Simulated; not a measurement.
# Calculated records

### Relaxing C(111) slab, H on both faces (288 atoms)

The cell holds 288 atoms: 256 C and 32 H. Its edges and angles: a = 10.089 Å, b = 10.089 Å, c = 29.111 Å, α = 90.0°, β = 90.0°, γ = 120.0°. It derives from C (diamond-structure). diamond-structure C (a = 3.567 A), (111) slab of 16 atomic planes, 4 x 4 surface cells, H on the broken bonds of both faces, 12 A of vacuum; displaced by a Gaussian of 0.02 A; then relaxed. Regions: slab, 256 atoms (256 C); hydrogen, 32 atoms (32 H). Vacuum lies along c.

| Item | Value |
| --- | --- |
| method | Kohn-Sham DFT, PBE+D4, PAW (set soft_2), plane waves |
| program | unnamed code |
| settings of one run | cutoff 420 eV, 1×1×1 k-mesh, fixed occupations, threads 4, repeats 1×1×1 |
| cost | 3 runs, 9.5 min in all on 4 threads of Arm Neoverse V1, shared host (the runs of this entry) |
| notes | One k-point samples the zone, so gaps and level spacings can miss the band edges. The program’s warnings: near symmetry operation missed by atoms and xc potential rough in thin density. |
| energy change in the relaxation | -26.12 meV/atom |
| r.m.s. displacement | 0.042 Å |
| largest displacement | 0.115 Å |
| free energy per atom | -224.8916 eV/atom |
| r.m.s. force component | 0.00257 eV/Å |
| spacing of highest filled and lowest empty level | 2.627 eV |
| potential in mid-vacuum, over the Fermi level | 3.473 eV |
| wall time of the 3 DFT runs | 9.5 min |

Relaxation lowers the energy by 26.1 meV/atom and moves atoms by 0.042 Å r.m.s.; the r.m.s. force component goes from 1.00 to 0.0026 eV/Å, and the gap from 2.46 to 2.63 eV. By the final cutoffs no bond was broken or made. The r.m.s. move is of the size of the random displacements put into the start (0.035 Å r.m.s. in three dimensions). From the first step to the last the energy fell by 7.522 eV, and the largest move was 0.12 Å (C159). Judged within 0.08 Å, the space group went from P1 to P-3m1.

[Hosts, paths, dates, database ids (printed as entryN), source tags and the programs' standing remarks are cut or masked in the printed files.]
